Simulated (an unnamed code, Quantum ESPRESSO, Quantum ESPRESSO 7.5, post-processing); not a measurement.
## Ballistic transmission: vacuum gap of 3.5 Å between two Rh(100) faces

Aim: the zero-bias transmission with pwcond for this junction: vacuum gap of 3.5 Å between two Rh(100) faces.

Main program and level: Quantum ESPRESSO 7.5; plane-wave DFT, PBE, GBRV ultrasoft pseudopotentials (cross-check by the unnamed code with PAW datasets).

This is a report of a sequence of runs, with most program output left out.

## Step 1: The starting structure

The cell holds 16 atoms: 16 Rh. Its edges and angles: a = 2.708 Å, b = 2.708 Å, c = 32.225 Å, α = 90.0°, β = 90.0°, γ = 90.0°. It derives from Rh. Regions: left lead, 8 atoms (8 Rh); right lead, 8 atoms (8 Rh). The structure is stacked along c, and the current runs across the ab planes.

## Step 2: Ground state

One periodic cell holds a stretch of lead, the junction and more lead; the atoms stay as built.

scf.in reads:

```
&control
  prefix = 'scf'
  outdir = './out'
  pseudo_dir = './pseudo'
  calculation = 'scf'
  tprnfor = .true.
/
&system
  ibrav = 0
  nat = 16
  ntyp = 1
  ecutwfc = 40
  ecutrho = 200
  occupations = 'smearing'
  smearing = 'mv'
  degauss = 0.01
/
&electrons
  conv_thr = 1e-07
  mixing_beta = 0.25
  electron_maxstep = 120
  mixing_mode = 'local-TF'
/
ATOMIC_SPECIES
  Rh  102.9055  rh_pbe_v1.4.uspp.F.UPF
CELL_PARAMETERS angstrom
  2.70821897194448 0.00000000000000 0.00000000000000
  0.00000000000000 2.70821897194448 0.00000000000000
  0.00000000000000 0.00000000000000 32.22500000000000
ATOMIC_POSITIONS crystal
  Rh  0.000000000000 0.000000000000 0.000000000000
  Rh  0.500000000000 0.500000000000 0.059425911559
  Rh  0.000000000000 0.000000000000 0.118851823119
  Rh  0.500000000000 0.500000000000 0.178277734678
  Rh  0.000000000000 0.000000000000 0.237703646237
  Rh  0.500000000000 0.500000000000 0.297129557797
  Rh  0.000000000000 0.000000000000 0.356555469356
  Rh  0.500000000000 0.500000000000 0.415981380915
  Rh  0.000000000000 0.000000000000 0.524592707525
  Rh  0.500000000000 0.500000000000 0.584018619085
  Rh  0.000000000000 0.000000000000 0.643444530644
  Rh  0.500000000000 0.500000000000 0.702870442203
  Rh  0.000000000000 0.000000000000 0.762296353763
  Rh  0.500000000000 0.500000000000 0.821722265322
  Rh  0.000000000000 0.000000000000 0.881148176881
  Rh  0.500000000000 0.500000000000 0.940574088441
K_POINTS automatic
  9 9 1 0 0 0
```

Launch:

```console
OMP_NUM_THREADS=1 mpirun -n 4 pw.x -nk 4 -in scf.in > scf.out
```

This step gave:

| Quantity | Value |
| --- | --- |
| free energy | -37267.1060 eV |
| Fermi energy | 19.50 eV |

The run needed 12 iterations to bring the estimated error under 1e-07 Ry; the largest force on any atom, held or free, is 0.56 eV/Å.

## Step 3: The open system

prefixt takes both regions from one run: the lead from 0 to bdl, the scattering region from bdl to bds (units of alat). ikind = 1 puts the same lead on both sides. The program's T_tot counts both spins in a run without spin; the tables below give T per spin.

cond.in reads:

```
&inputcond
  outdir = './out'
  prefixt = 'scf'
  tran_file = 'cond.dat'
  bdl = 2.8284271247
  bds = 11.8989639811
  ikind = 1
  ewind = 4.0
  epsproj = 1e-05
  nz1 = 7
  energy0 = 0.4
  denergy = -0.4
/
21
  0.00000000 0.00000000 0.01000000
  0.00000000 0.10000000 0.04000000
  0.00000000 0.20000000 0.04000000
  0.00000000 0.30000000 0.04000000
  0.00000000 0.40000000 0.04000000
  0.00000000 0.50000000 0.02000000
  0.10000000 0.10000000 0.04000000
  0.10000000 0.20000000 0.08000000
  0.10000000 0.30000000 0.08000000
  0.10000000 0.40000000 0.08000000
  0.10000000 0.50000000 0.04000000
  0.20000000 0.20000000 0.04000000
  0.20000000 0.30000000 0.08000000
  0.20000000 0.40000000 0.08000000
  0.20000000 0.50000000 0.04000000
  0.30000000 0.30000000 0.04000000
  0.30000000 0.40000000 0.08000000
  0.30000000 0.50000000 0.04000000
  0.40000000 0.40000000 0.04000000
  0.40000000 0.50000000 0.04000000
  0.50000000 0.50000000 0.01000000
3
```

Launch:

```console
OMP_NUM_THREADS=1 mpirun -n 4 pwcond.x -in cond.in > cond.out
```

The run finished, but its numbers are not taken as the system's. The fault: channel counts that differ from the second code's on over 12 % of the mesh's weight.

## Step 4: The open system, with nz1 = 3

A sensitivity test on the input.

cond.w.in is the input of step 3 with these lines changed:

```diff
@@ -3,3 +3,3 @@
   prefixt = 'scf'
-  tran_file = 'cond.dat'
+  tran_file = 'cond.w.dat'
   bdl = 2.8284271247
@@ -9,3 +9,3 @@
   epsproj = 1e-05
-  nz1 = 7
+  nz1 = 3
   energy0 = 0.4
```

Launch:

```console
OMP_NUM_THREADS=1 mpirun -n 4 pwcond.x -in cond.w.in > cond.w.out
```

The changed values were drawn from a wide range, not chosen for quality; the comparison shows what they did here together.

## Step 5: The open system, with ewind, epsproj = [0.1, 0.1]

Another try, with an input changed as a hurried user might.

cond.bad.in is the input of step 3 with these lines changed:

```diff
@@ -3,3 +3,3 @@
   prefixt = 'scf'
-  tran_file = 'cond.dat'
+  tran_file = 'cond.bad.dat'
   bdl = 2.8284271247
@@ -7,4 +7,4 @@
   ikind = 1
-  ewind = 4.0
-  epsproj = 1e-05
+  ewind = 0.1
+  epsproj = 0.1
   nz1 = 7
```

Launch:

```console
OMP_NUM_THREADS=1 mpirun -n 4 pwcond.x -in cond.bad.in > cond.bad.out
```

The run ended with an error.

The fault put into the input: a window of plane waves far too small, with a loose projection threshold (inputcond.ewind, epsproj = [0.1, 0.1]).

## Step 6: The same in the unnamed code

As a check, the same structure is run in the unnamed code.

Level of this step: plane-wave DFT, PBE, unnamed-code PAW (unnamed code).

input.yaml reads:

```yaml
crystal:
  lattice:
    - [2.7082189719, 0.0, 0.0]
    - [0.0, 2.7082189719, 0.0]
    - [0.0, 0.0, 32.225]
  atoms:
    - { symbol: Rh, position: [0.0, 0.0, 0.0] }
    - { symbol: Rh, position: [0.5, 0.5, 0.0594259116] }
    - { symbol: Rh, position: [0.0, 0.0, 0.1188518231] }
    - { symbol: Rh, position: [0.5, 0.5, 0.1782777347] }
    - { symbol: Rh, position: [0.0, 0.0, 0.2377036462] }
    - { symbol: Rh, position: [0.5, 0.5, 0.2971295578] }
    - { symbol: Rh, position: [0.0, 0.0, 0.3565554694] }
    - { symbol: Rh, position: [0.5, 0.5, 0.4159813809] }
    - { symbol: Rh, position: [0.0, 0.0, 0.5245927075] }
    - { symbol: Rh, position: [0.5, 0.5, 0.5840186191] }
    - { symbol: Rh, position: [0.0, 0.0, 0.6434445306] }
    - { symbol: Rh, position: [0.5, 0.5, 0.7028704422] }
    - { symbol: Rh, position: [0.0, 0.0, 0.7622963538] }
    - { symbol: Rh, position: [0.5, 0.5, 0.8217222653] }
    - { symbol: Rh, position: [0.0, 0.0, 0.8811481769] }
    - { symbol: Rh, position: [0.5, 0.5, 0.9405740884] }
kpoints:
  mp_grid: { grid: [9, 9, 1] }
hamiltonian:
  xc: pbe
scf:
  occupations: { method: fermi_dirac, width: 0.1 }
  convergence: { dr2_threshold: 1.0e-08 }
output:
  transmission: { leads: [[0, 2]], e_range: [-0.4, 0.4], de: 0.4, kmesh: [10, 10] }
  write_potential: true
  write_density: true
  volumetric_format: npy
  elf: true
```

Launch:

```console
dft run input.yaml --threads 4 --pin off --max-ram 8192MiB --backend cpu --events-out ev --progress --plain --runs-dir out
```

It took 15 s on 4 threads; peak memory 1.1 GiB; 53 s of CPU time.

This step gave:

| Property | Result |
| --- | --- |
| free energy | -102444.7535 eV |
| energy at zero smearing | -102444.3662 eV |
| smearing term TS | 0.7746 eV |
| Fermi energy | 20.43 eV |
| symmetry operations | 16 |
| transmission at the Fermi level, one spin | 0.7044 |
| lead channels at the Fermi level, one spin | 2.04 |
| step of the lead's Hamiltonian over a period | 2.4 meV |

Per spin; mean over the k mesh across the current. Transmission, zone mean against energy, zero at the Fermi level:

```csv
energy (eV),"transmission, zone mean"
-0.400,0.475
0.000,0.704
0.400,0.608
```

Per spin; mean over the k mesh across the current. Table of open channels, zone mean by energy, zero at the Fermi level:

```csv
energy (eV),"open channels, zone mean"
-0.400,1.88
0.000,2.04
0.400,2.4
```

Electrostatic potential energy in the ca plane at fractional y = 0.000, with atoms of Rh within 0.2 Å of it. With pseudopotentials it is smooth inside the atoms' cores, unlike the true potential.

Ten even steps from '0' (-65 eV) to '9' (25 eV), each cell a mean:
```
15999997200389999999996100489999830027999996
47999998533689999999998534799999963358999998
89999999877899999999999878999999987789999999
99999999999999999999999999999999999999999999
99999999988999999999999988999999998899999999
68999999755799999999998655899999975578999998
26999997311489999999997301589999841037999997
05899997100279999999996100389999730016999995
```
Columns run along c (16.0 Å, from fractional 0.25 to 0.75 of the cell; values clipped at the 3rd and 97th percentile), rows up along a (2.7 Å). Atoms in or near the plane, at fractional coordinates: Rh at (0.36, 0.00), Rh at (0.52, 0.00), Rh at (0.64, 0.00).

Valence density in the ca plane at fractional y = 0.000, with atoms of Rh within 0.2 Å of it. It is the smooth field of the valence electrons, not physical close to the nuclei.

Values in e/Å³, 5 rows by 16 columns, each cell a mean:
```
 3  0  1  7  2  0  0  0  5  5  0  0  7  3  0  1
 1  0  0  1  0  0  0  0  1  1  0  0  1  1  0  0
 0  0  0  0  0  0  0  0  0  0  0  0  0  0  0  0
 1  0  0  3  1  0  0  0  2  2  0  0  2  1  0  0
 4  0  1 10  2  0  0  0  7  6  0  0  9  4  0  1
```
Columns run along c (16.0 Å, from fractional 0.25 to 0.75 of the cell), rows up along a (2.7 Å). Atoms in or near the plane, at fractional coordinates: Rh at (0.36, 0.00), Rh at (0.52, 0.00), Rh at (0.64, 0.00).

## Step 7: All levels side by side

All levels:

```csv
step,T at the Fermi level (per spin),conductance (G0),r.m.s. T(E) from the first,CPU time of the step (s),peak memory (GiB)
unnamed code,0.7044,-,0,52.77,1.131
pwcond,0.5609,0.5609,0.08555,-,-
"pwcond, changed setting",0.5635,0.5635,0.1018,-,-
```

Per spin; mean over the k mesh across the current. Table of transmission, zone mean by energy, zero at the Fermi level:

```csv
energy (eV),unnamed code,pwcond,"pwcond, changed setting"
-0.400,0.475,0.438,0.400
0.000,0.704,0.561,0.563
0.400,0.608,0.606,0.533
```

## Step 8: What came out

- conductance by pwcond, in doubt: 0.561 G₀
- conductance by the unnamed code: 0.704 G₀

pwcond (PBE, GBRV ultrasoft) gives 0.561 G₀ and the unnamed code (PAW) 0.704 G₀ a cell at the Fermi level; the pwcond value is in doubt, since it shows channel counts that differ from the second code's on over 12 % of the mesh's weight. No independent third code was run. The geometry is as built, not relaxed, and the leads are short.

[Logs are printed without paths, hosts, clocks, repeated set-up lines and the standing remarks that a program may print on its own settings, such as how far it seeks lower states.]

[Hosts, paths, dates, database ids (printed as entryN), source tags and the programs' standing remarks are cut or masked in the printed files.]

[Maps of the electrostatic potential energy from the unnamed code leave out the sawtooth potential of an applied field or a dipole correction, so their vacuum need not be flat; planar profiles and work functions include it.]
